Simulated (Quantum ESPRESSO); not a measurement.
# 1T-TaS2, 1 layer: parallel layout and speed, part 2 of 4

Aim: which layout of ranks, pools and threads brings 1T-TaS2, 1 layer to self-consistency fastest, and whether the result stays the same.

Quantum ESPRESSO 7.5; plane-wave DFT, PBE, GBRV ultrasoft pseudopotentials.

So far. Step 2 (SCF with pw.x: 4 ranks, 4 pools, 1 thread a rank): Inside the slab this potential holds the local part of the pseudopotentials, which can be repulsive at the nuclei; only its value in the vacuum has a meaning of its own.

## 3. SCF with pw.x: 4 ranks, 2 pools, 1 thread a rank

c1.in

```
&control
  prefix = 'c1'
  outdir = './out'
  pseudo_dir = './pseudo'
  calculation = 'scf'
  tprnfor = .true.
/
&system
  ibrav = 0
  nat = 3
  ntyp = 2
  ecutwfc = 40
  ecutrho = 200
  occupations = 'smearing'
  smearing = 'fd'
  degauss = 0.004
  assume_isolated = 'esm'
  esm_bc = 'bc1'
  nspin = 2
  starting_magnetization(2) = 0.17
/
&electrons
  conv_thr = 1e-07
  mixing_beta = 0.4
  electron_maxstep = 120
  mixing_mode = 'local-TF'
/
ATOMIC_SPECIES
  S   32.0600  s_pbe_v1.4.uspp.F.UPF
  Ta  180.9479  ta_pbe_v1.uspp.F.UPF
CELL_PARAMETERS angstrom
  3.34000000000000 0.00000000000000 0.00000000000000
  -1.67000000000000 2.89252484864002 0.00000000000000
  0.00000000000000 0.00000000000000 20.48796024442176
ATOMIC_POSITIONS crystal
  S   0.666666666667 0.333333333333 -0.085122193786
  Ta  0.000000000000 0.000000000000 0.000000000000
  S   0.333333333333 0.666666666667 0.085122193786
K_POINTS automatic
  12 12 1 0 0 0
```

The run is started by

```
$ OMP_NUM_THREADS=1 mpirun -n 4 pw.x -nk 2 -in c1.in > c1.out
```

What it wrote:

```text
[banner, memory and clock lines left out]
Program PWSCF v.7.5 starts
[...]
Message from routine setup:
[...]
number of electrons       =        25.00
     number of Kohn-Sham states=           17
     kinetic-energy cutoff     =      40.0000  Ry
     charge density cutoff     =     200.0000  Ry
[...]
number of k points=    19  Fermi-Dirac smearing, width (Ry)=  0.0040
[...]
Dense  grid:    63901 G-vectors     FFT dimensions: (  30,  30, 180)
[...]
negative rho (up, down):  5.342E-02 3.785E-02
     Starting wfcs are   21 randomized atomic wfcs
[...]
negative rho (up, down):  5.082E-02 4.066E-02
[...]
estimated scf accuracy    <       0.33202280 Ry
     total magnetization       =     0.53 Bohr mag/cell
     absolute magnetization    =     0.69 Bohr mag/cell
[...]
negative rho (up, down):  4.760E-02 4.440E-02
[...]
estimated scf accuracy    <       0.08419685 Ry
     total magnetization       =     0.40 Bohr mag/cell
     absolute magnetization    =     0.58 Bohr mag/cell
[...]
negative rho (up, down):  4.815E-02 4.432E-02
[...]
estimated scf accuracy    <       0.03733304 Ry
     total magnetization       =     0.28 Bohr mag/cell
     absolute magnetization    =     0.41 Bohr mag/cell
[...]
negative rho (up, down):  4.728E-02 4.746E-02
[...]
estimated scf accuracy    <       0.02035552 Ry
     total magnetization       =     0.26 Bohr mag/cell
     absolute magnetization    =     0.38 Bohr mag/cell
[...]
negative rho (up, down):  4.705E-02 4.665E-02
[...]
estimated scf accuracy    <       0.00487776 Ry
     total magnetization       =     0.10 Bohr mag/cell
     absolute magnetization    =     0.15 Bohr mag/cell
[...]
negative rho (up, down):  4.721E-02 4.678E-02
[...]
estimated scf accuracy    <       0.00459266 Ry
     total magnetization       =     0.14 Bohr mag/cell
     absolute magnetization    =     0.21 Bohr mag/cell
[...]
negative rho (up, down):  4.734E-02 4.734E-02
[...]
estimated scf accuracy    <       0.00260200 Ry
     total magnetization       =     0.13 Bohr mag/cell
     absolute magnetization    =     0.19 Bohr mag/cell
[...]
negative rho (up, down):  4.748E-02 4.749E-02
[...]
estimated scf accuracy    <       0.00230648 Ry
     total magnetization       =     0.08 Bohr mag/cell
     absolute magnetization    =     0.12 Bohr mag/cell
[...]
negative rho (up, down):  4.743E-02 4.716E-02
[...]
estimated scf accuracy    <       0.00054945 Ry
     total magnetization       =     0.05 Bohr mag/cell
     absolute magnetization    =     0.08 Bohr mag/cell
[...]
negative rho (up, down):  4.729E-02 4.724E-02
[...]
estimated scf accuracy    <       0.00055014 Ry
     total magnetization       =     0.02 Bohr mag/cell
     absolute magnetization    =     0.04 Bohr mag/cell
[...]
negative rho (up, down):  4.761E-02 4.772E-02
[...]
estimated scf accuracy    <       0.00036794 Ry
     total magnetization       =     0.03 Bohr mag/cell
     absolute magnetization    =     0.05 Bohr mag/cell
[...]
negative rho (up, down):  4.773E-02 4.778E-02
[...]
estimated scf accuracy    <       0.00002271 Ry
     total magnetization       =     0.02 Bohr mag/cell
     absolute magnetization    =     0.03 Bohr mag/cell
[...]
negative rho (up, down):  4.768E-02 4.776E-02
[...]
estimated scf accuracy    <       0.00011629 Ry
     total magnetization       =     0.01 Bohr mag/cell
     absolute magnetization    =     0.01 Bohr mag/cell
[...]
negative rho (up, down):  4.777E-02 4.778E-02
[...]
estimated scf accuracy    <       0.00004918 Ry
     total magnetization       =     0.01 Bohr mag/cell
     absolute magnetization    =     0.01 Bohr mag/cell
[...]
negative rho (up, down):  4.776E-02 4.777E-02
[...]
estimated scf accuracy    <       0.00000369 Ry
     total magnetization       =    -0.00 Bohr mag/cell
     absolute magnetization    =     0.00 Bohr mag/cell
[...]
negative rho (up, down):  4.775E-02 4.775E-02
[...]
estimated scf accuracy    <       0.00000027 Ry
     total magnetization       =     0.00 Bohr mag/cell
     absolute magnetization    =     0.00 Bohr mag/cell
[...]
negative rho (up, down):  4.775E-02 4.775E-02
[...]
estimated scf accuracy    <       0.00000023 Ry
     total magnetization       =     0.00 Bohr mag/cell
     absolute magnetization    =     0.00 Bohr mag/cell
[...]
negative rho (up, down):  4.775E-02 4.775E-02
[...]
the Fermi energy is    -5.3290 ev
!    total energy              =    -190.26524987 Ry
     estimated scf accuracy    <       0.00000008 Ry
     smearing contrib. (-TS)   =      -0.00148729 Ry
     internal energy E=F+TS    =    -190.26376257 Ry
[...]
one-electron contribution =     622.24382333 Ry
     hartree contribution      =    -315.86553411 Ry
     xc contribution           =     -58.89357179 Ry
     ewald contribution        =    -437.74848000 Ry
     total magnetization       =     0.00 Bohr mag/cell
     absolute magnetization    =     0.00 Bohr mag/cell
     convergence has been achieved in  18 iterations
     negative rho (up, down):  4.775E-02 4.775E-02
[...]
Total force =     0.137142     Total SCF correction =     0.000677
[...]
```

It took 38 s on 4 MPI ranks of Arm Neoverse V2, shared host; peak memory 0.59 GiB.

Numbers from this step:

| Property | Result |
| --- | --- |
| Fermi energy | -5.329 eV |
| site moments | -1.00e-4, 7.00e-4, -1.00e-4 μB |
| vacuum line at the lower end of the cell, over the Fermi level | 5.329 eV |
| vacuum line at the upper end of the cell, over the Fermi level | 5.329 eV |

The program's own clock; routines nest. Time by routine:

| routine | wall time (s) | calls |
| --- | --- | --- |
| PWSCF | 37.49 | 1 |
| electrons | 36.1 | 1 |
| c_bands | 23.45 | 18 |
| cegterg | 21.18 | 342 |
| h_psi | 15.61 | 2225 |
| fftw | 13.11 | 44604 |
| vloc_psi | 12.65 | 2225 |
| sum_band | 7.05 | 18 |
| newd | 2.89 | 19 |
| calbec | 1.97 | 2643 |
| mix_rho | 1.87 | 18 |
| h_psi:calbec | 1.48 | 2225 |
| add_vuspsi | 1.4 | 2225 |
| s_psi | 1.35 | 2225 |

Counted from each run's own zero (the Fermi level), the vacuum level differs from the first run's by -2 meV.

## 4. Self-consistent run: 4 ranks, 1 pool, 1 thread a rank

c2.in is the input of step 3 with these lines changed:

```diff
@@ -1,3 +1,3 @@
 &control
-  prefix = 'c1'
+  prefix = 'c2'
   outdir = './out'
```

The run is started by

```
$ OMP_NUM_THREADS=1 mpirun -n 4 pw.x -nk 1 -in c2.in > c2.out
```

What it wrote:

```text
[banner, memory and clock lines left out]
Program PWSCF v.7.5 starts
[...]
Message from routine setup:
[...]
number of electrons       =        25.00
     number of Kohn-Sham states=           17
     kinetic-energy cutoff     =      40.0000  Ry
     charge density cutoff     =     200.0000  Ry
[...]
number of k points=    19  Fermi-Dirac smearing, width (Ry)=  0.0040
[...]
Dense  grid:    63901 G-vectors     FFT dimensions: (  30,  30, 180)
[...]
negative rho (up, down):  5.342E-02 3.785E-02
     Starting wfcs are   21 randomized atomic wfcs
[...]
negative rho (up, down):  5.082E-02 4.065E-02
[...]
estimated scf accuracy    <       0.33200663 Ry
     total magnetization       =     0.52 Bohr mag/cell
     absolute magnetization    =     0.69 Bohr mag/cell
[...]
negative rho (up, down):  4.761E-02 4.438E-02
[...]
estimated scf accuracy    <       0.08408692 Ry
     total magnetization       =     0.41 Bohr mag/cell
     absolute magnetization    =     0.57 Bohr mag/cell
[...]
negative rho (up, down):  4.821E-02 4.432E-02
[...]
estimated scf accuracy    <       0.03674806 Ry
     total magnetization       =     0.28 Bohr mag/cell
     absolute magnetization    =     0.41 Bohr mag/cell
[...]
negative rho (up, down):  4.733E-02 4.736E-02
[...]
estimated scf accuracy    <       0.01939071 Ry
     total magnetization       =     0.26 Bohr mag/cell
     absolute magnetization    =     0.37 Bohr mag/cell
[...]
negative rho (up, down):  4.705E-02 4.663E-02
[...]
estimated scf accuracy    <       0.00569770 Ry
     total magnetization       =     0.11 Bohr mag/cell
     absolute magnetization    =     0.16 Bohr mag/cell
[...]
negative rho (up, down):  4.728E-02 4.684E-02
[...]
estimated scf accuracy    <       0.00429432 Ry
     total magnetization       =     0.14 Bohr mag/cell
     absolute magnetization    =     0.21 Bohr mag/cell
[...]
negative rho (up, down):  4.741E-02 4.745E-02
[...]
estimated scf accuracy    <       0.00201613 Ry
     total magnetization       =     0.13 Bohr mag/cell
     absolute magnetization    =     0.18 Bohr mag/cell
[...]
negative rho (up, down):  4.748E-02 4.746E-02
[...]
estimated scf accuracy    <       0.00219307 Ry
     total magnetization       =     0.08 Bohr mag/cell
     absolute magnetization    =     0.11 Bohr mag/cell
[...]
negative rho (up, down):  4.733E-02 4.709E-02
[...]
estimated scf accuracy    <       0.00046826 Ry
     total magnetization       =     0.05 Bohr mag/cell
     absolute magnetization    =     0.08 Bohr mag/cell
[...]
negative rho (up, down):  4.737E-02 4.732E-02
[...]
estimated scf accuracy    <       0.00030570 Ry
     total magnetization       =     0.01 Bohr mag/cell
     absolute magnetization    =     0.03 Bohr mag/cell
[...]
negative rho (up, down):  4.780E-02 4.790E-02
[...]
estimated scf accuracy    <       0.00016932 Ry
     total magnetization       =     0.02 Bohr mag/cell
     absolute magnetization    =     0.03 Bohr mag/cell
[...]
negative rho (up, down):  4.775E-02 4.779E-02
[...]
estimated scf accuracy    <       0.00001768 Ry
     total magnetization       =     0.01 Bohr mag/cell
     absolute magnetization    =     0.02 Bohr mag/cell
[...]
negative rho (up, down):  4.775E-02 4.776E-02
[...]
estimated scf accuracy    <       0.00003211 Ry
     total magnetization       =     0.00 Bohr mag/cell
     absolute magnetization    =     0.00 Bohr mag/cell
[...]
negative rho (up, down):  4.776E-02 4.776E-02
[...]
estimated scf accuracy    <       0.00001029 Ry
     total magnetization       =     0.00 Bohr mag/cell
     absolute magnetization    =     0.00 Bohr mag/cell
[...]
negative rho (up, down):  4.776E-02 4.776E-02
[...]
estimated scf accuracy    <       0.00000090 Ry
     total magnetization       =    -0.00 Bohr mag/cell
     absolute magnetization    =     0.00 Bohr mag/cell
[...]
negative rho (up, down):  4.775E-02 4.775E-02
[...]
estimated scf accuracy    <       0.00000011 Ry
     total magnetization       =     0.00 Bohr mag/cell
     absolute magnetization    =     0.00 Bohr mag/cell
[...]
negative rho (up, down):  4.775E-02 4.775E-02
[...]
the Fermi energy is    -5.3286 ev
!    total energy              =    -190.26524990 Ry
     estimated scf accuracy    <       0.00000006 Ry
     smearing contrib. (-TS)   =      -0.00148724 Ry
     internal energy E=F+TS    =    -190.26376267 Ry
[...]
one-electron contribution =     622.24448393 Ry
     hartree contribution      =    -315.86618233 Ry
     xc contribution           =     -58.89358427 Ry
     ewald contribution        =    -437.74848000 Ry
     total magnetization       =    -0.00 Bohr mag/cell
     absolute magnetization    =     0.00 Bohr mag/cell
     convergence has been achieved in  17 iterations
     negative rho (up, down):  4.775E-02 4.775E-02
[...]
Total force =     0.137351     Total SCF correction =     0.000710
[...]
```

Wall time 35 s (4 MPI ranks); peak memory 0.66 GiB.

The program's own clock; routines nest. Time by routine:

```
     routine  wall time (s)  calls
       PWSCF          34.26      1
   electrons          32.91      1
     c_bands          22.38     17
     cegterg          21.16    646
       h_psi          15.26   4469
        fftw          12.85  83298
    vloc_psi          12.36   4469
    sum_band           6.64     17
        newd           2.59     18
      calbec           1.94   5267
h_psi:calbec           1.47   4469
  add_vuspsi           1.34   4469
       s_psi           1.28   4469
     cdiaghg           1.12   4431
```

Counted from each run's own zero (the Fermi level), the vacuum level differs from the first run's by -2 meV.

## 5. Ground state: 2 ranks, 2 pools, 2 threads a rank

c3.in is the input of step 4 with these lines changed:

```diff
@@ -1,3 +1,3 @@
 &control
-  prefix = 'c2'
+  prefix = 'c3'
   outdir = './out'
```

The run is started by

```
$ OMP_NUM_THREADS=2 mpirun -n 2 pw.x -nk 2 -in c3.in > c3.out
```

What it wrote:

```text
[banner, memory and clock lines left out]
Program PWSCF v.7.5 starts
[...]
Message from routine setup:
[...]
number of electrons       =        25.00
     number of Kohn-Sham states=           17
     kinetic-energy cutoff     =      40.0000  Ry
     charge density cutoff     =     200.0000  Ry
[...]
number of k points=    19  Fermi-Dirac smearing, width (Ry)=  0.0040
[...]
Dense  grid:    63901 G-vectors     FFT dimensions: (  30,  30, 180)
[...]
negative rho (up, down):  5.342E-02 3.785E-02
     Starting wfcs are   21 randomized atomic wfcs
[...]
negative rho (up, down):  5.082E-02 4.065E-02
[...]
estimated scf accuracy    <       0.33232512 Ry
     total magnetization       =     0.52 Bohr mag/cell
     absolute magnetization    =     0.69 Bohr mag/cell
[...]
negative rho (up, down):  4.760E-02 4.443E-02
[...]
estimated scf accuracy    <       0.08469988 Ry
     total magnetization       =     0.41 Bohr mag/cell
     absolute magnetization    =     0.57 Bohr mag/cell
[...]
negative rho (up, down):  4.807E-02 4.429E-02
[...]
estimated scf accuracy    <       0.03836188 Ry
     total magnetization       =     0.28 Bohr mag/cell
     absolute magnetization    =     0.41 Bohr mag/cell
[...]
negative rho (up, down):  4.722E-02 4.732E-02
[...]
estimated scf accuracy    <       0.02183981 Ry
     total magnetization       =     0.26 Bohr mag/cell
     absolute magnetization    =     0.38 Bohr mag/cell
[...]
negative rho (up, down):  4.700E-02 4.665E-02
[...]
estimated scf accuracy    <       0.00347952 Ry
     total magnetization       =     0.12 Bohr mag/cell
     absolute magnetization    =     0.18 Bohr mag/cell
[...]
negative rho (up, down):  4.712E-02 4.674E-02
[...]
estimated scf accuracy    <       0.00546267 Ry
     total magnetization       =     0.14 Bohr mag/cell
     absolute magnetization    =     0.21 Bohr mag/cell
[...]
negative rho (up, down):  4.738E-02 4.727E-02
[...]
estimated scf accuracy    <       0.00386642 Ry
     total magnetization       =     0.14 Bohr mag/cell
     absolute magnetization    =     0.20 Bohr mag/cell
[...]
negative rho (up, down):  4.755E-02 4.754E-02
[...]
estimated scf accuracy    <       0.00331256 Ry
     total magnetization       =     0.09 Bohr mag/cell
     absolute magnetization    =     0.14 Bohr mag/cell
[...]
negative rho (up, down):  4.709E-02 4.693E-02
[...]
estimated scf accuracy    <       0.00079852 Ry
     total magnetization       =     0.05 Bohr mag/cell
     absolute magnetization    =     0.09 Bohr mag/cell
[...]
negative rho (up, down):  4.725E-02 4.718E-02
[...]
estimated scf accuracy    <       0.00107803 Ry
     total magnetization       =     0.02 Bohr mag/cell
     absolute magnetization    =     0.04 Bohr mag/cell
[...]
negative rho (up, down):  4.760E-02 4.760E-02
[...]
estimated scf accuracy    <       0.00073592 Ry
     total magnetization       =     0.03 Bohr mag/cell
     absolute magnetization    =     0.06 Bohr mag/cell
[...]
negative rho (up, down):  4.770E-02 4.774E-02
[...]
estimated scf accuracy    <       0.00016101 Ry
     total magnetization       =     0.03 Bohr mag/cell
     absolute magnetization    =     0.05 Bohr mag/cell
[...]
negative rho (up, down):  4.765E-02 4.769E-02
[...]
estimated scf accuracy    <       0.00027469 Ry
     total magnetization       =     0.02 Bohr mag/cell
     absolute magnetization    =     0.02 Bohr mag/cell
[...]
negative rho (up, down):  4.774E-02 4.771E-02
[...]
estimated scf accuracy    <       0.00016549 Ry
     total magnetization       =     0.01 Bohr mag/cell
     absolute magnetization    =     0.02 Bohr mag/cell
[...]
negative rho (up, down):  4.777E-02 4.776E-02
[...]
estimated scf accuracy    <       0.00002812 Ry
     total magnetization       =    -0.01 Bohr mag/cell
     absolute magnetization    =     0.01 Bohr mag/cell
[...]
negative rho (up, down):  4.776E-02 4.777E-02
[...]
estimated scf accuracy    <       0.00000358 Ry
     total magnetization       =     0.00 Bohr mag/cell
     absolute magnetization    =     0.00 Bohr mag/cell
[...]
negative rho (up, down):  4.774E-02 4.775E-02
[...]
estimated scf accuracy    <       0.00000048 Ry
     total magnetization       =     0.00 Bohr mag/cell
     absolute magnetization    =     0.00 Bohr mag/cell
[...]
negative rho (up, down):  4.775E-02 4.775E-02
[...]
the Fermi energy is    -5.3316 ev
!    total energy              =    -190.26524977 Ry
     estimated scf accuracy    <       0.00000009 Ry
     smearing contrib. (-TS)   =      -0.00148721 Ry
     internal energy E=F+TS    =    -190.26376256 Ry
[...]
one-electron contribution =     622.23476166 Ry
     hartree contribution      =    -315.85640622 Ry
     xc contribution           =     -58.89363799 Ry
     ewald contribution        =    -437.74848000 Ry
     total magnetization       =     0.00 Bohr mag/cell
     absolute magnetization    =     0.00 Bohr mag/cell
     convergence has been achieved in  18 iterations
     negative rho (up, down):  4.775E-02 4.775E-02
[...]
Total force =     0.137243     Total SCF correction =     0.000810
[...]
```

The job ended after 3 min (2 MPI ranks; peak memory 0.59 GiB).

Numbers from this step:

```
Fermi energy                                                   : -5.332 eV
site moments                                                   : -2.00e-4, 0.0016, -2.00e-4 μB
vacuum line at the lower end of the cell, over the Fermi level : 5.332 eV
vacuum line at the upper end of the cell, over the Fermi level : 5.332 eV
```

The program's own clock; routines nest. Time by routine:

| routine | wall time (s) | calls |
| --- | --- | --- |
| PWSCF | 178.7 | 1 |
| electrons | 173.8 | 1 |
| c_bands | 136.4 | 18 |
| fftw | 135.3 | 42154 |
| cegterg | 126 | 342 |
| h_psi | 122.9 | 2097 |
| vloc_psi | 119.8 | 2097 |
| sum_band | 28.67 | 18 |
| newd | 5.45 | 19 |
| init_run | 3.85 | 1 |
| wfcinit | 3.06 | 1 |
| mix_rho | 2.25 | 18 |
| calbec | 2.02 | 2515 |
| h_psi:calbec | 1.52 | 2097 |

Counted from each run's own zero (the Fermi level), the vacuum level differs from the first run's by +1 meV.

(Continued in part 3 of 4.)

[Logs are printed without paths, hosts, clocks, repeated set-up lines and the standing remarks that a program may print on its own settings, such as how far it seeks lower states.]

[Hosts, paths, dates, database ids (printed as entryN), source tags and the programs' standing remarks are cut or masked in the printed files.]

[Maps of the electrostatic potential energy from the unnamed code leave out the sawtooth potential of an applied field or a dipole correction, so their vacuum need not be flat; planar profiles and work functions include it.]
